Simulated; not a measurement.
# LaH3 (model cell, started as ReO3 type), mode at Γ of 254.3i cm⁻¹, pattern of space group no. 115: energy from the parent against largest atomic shift, fitted and tested on a withheld row

System: LaH3 (model cell, started as ReO3 type), mode at Γ of 254.3i cm⁻¹, pattern of space group no. 115, 1 La and 3 H in the cell. Cell as run: a = 4.631, b = 4.631, c = 4.631 Å, angles 90.0, 90.0, 90.0°, 4 atoms. From the study “LaH3 (model cell, started as ReO3 type): a soft mode frozen in”.

Method: DFT PBE, scalar-relativistic, plane waves, PAW. Settings shared by all rows: cutoff 420 eV. Each path keeps the symmetry of its pattern, so a lower phase may lie along a pattern not tried. Spin-orbit coupling is left out, which can matter for the heavy elements here. The starting cell was built on a prototype and not taken from a measurement, so the phase need not exist.

Computed values, one withheld:

```tsv
largest atomic shift (Å)	energy from the parent (meV/atom)
0	0.000
0.04	-0.095
0.08	-0.372
0.14	-1.065
0.22	?
0.32	-3.363
0.45	-2.160
0.6	6.565
```

Q: Choose a law, fit it, and give the withheld energy from the parent (largest atomic shift = 0.22 Å).

**Law.** Measured from the parent, where it is zero, the energy is expanded in even powers of the amplitude, as for a mode whose two signs are alike. In symbols, E = c2 u² + c4 u⁴ + c6 u⁶, with energy from the parent in meV/atom.

**Fit.** Least squares on 6 rows gives c2 = -58.8306, c4 = 268.575 and c6 = -151.398.

```tsv
largest atomic shift (Å)	computed	fit	computed − fit
0.04	-0.095	-0.0934	-0.0016
0.08	-0.372	-0.3656	-0.0064
0.14	-1.065	-1.0510	-0.0140
0.32	-3.363	-3.3706	0.0076
0.45	-2.160	-2.1571	-0.0029
0.6	6.565	6.5647	0.0003
```

The quadratic term is negative, so the parent is unstable along this mode; the fit's minimum lies at u = 0.349 Å, 3.45 meV/atom down.

**Prediction.** At largest atomic shift = 0.22 Å the law predicts -2.2354 meV/atom. The computed value is -2.249 meV/atom, 0.0136 below the prediction (0.6 % of it). The row lies between fitted rows, so this is an interpolation. The miss is 1.9 times the rms residual of the fit, 0.0071.

Measured cost of this study's runs, whether or not they are used above (PBE, LaH3, 4 atoms, cutoff 420 eV), all on 4 threads of Arm Neoverse V2, shared host:

| run | k-mesh | q-mesh | runs | wall time |
| --- | --- | --- | --- | --- |
| SCF | 4×4×4 | – | 1 | 0.36 s |
| cell relaxation | 6×6×6 | – | 1 | 2.7 s |
| SCF | 6×6×6 | – | 1 | 0.5 s |
| cell relaxation | 8×8×8 | – | 1 | 1.4 s |
| DFPT phonons and Raman tensors | 8×8×8 | – | 1 | 61 s |
| DFPT phonons | 8×8×8 | 4×4×4 | 1 | 3.6 min |
| SCF | 8×8×8 | – | 8 | 0.65 to 1.8 s each |

[Logs are printed without paths, hosts, clocks, repeated set-up lines and the standing remarks that a program may print on its own settings, such as how far it seeks lower states.]

[Hosts, paths, dates, database ids (printed as entryN), source tags and the programs' standing remarks are cut or masked in the printed files.]
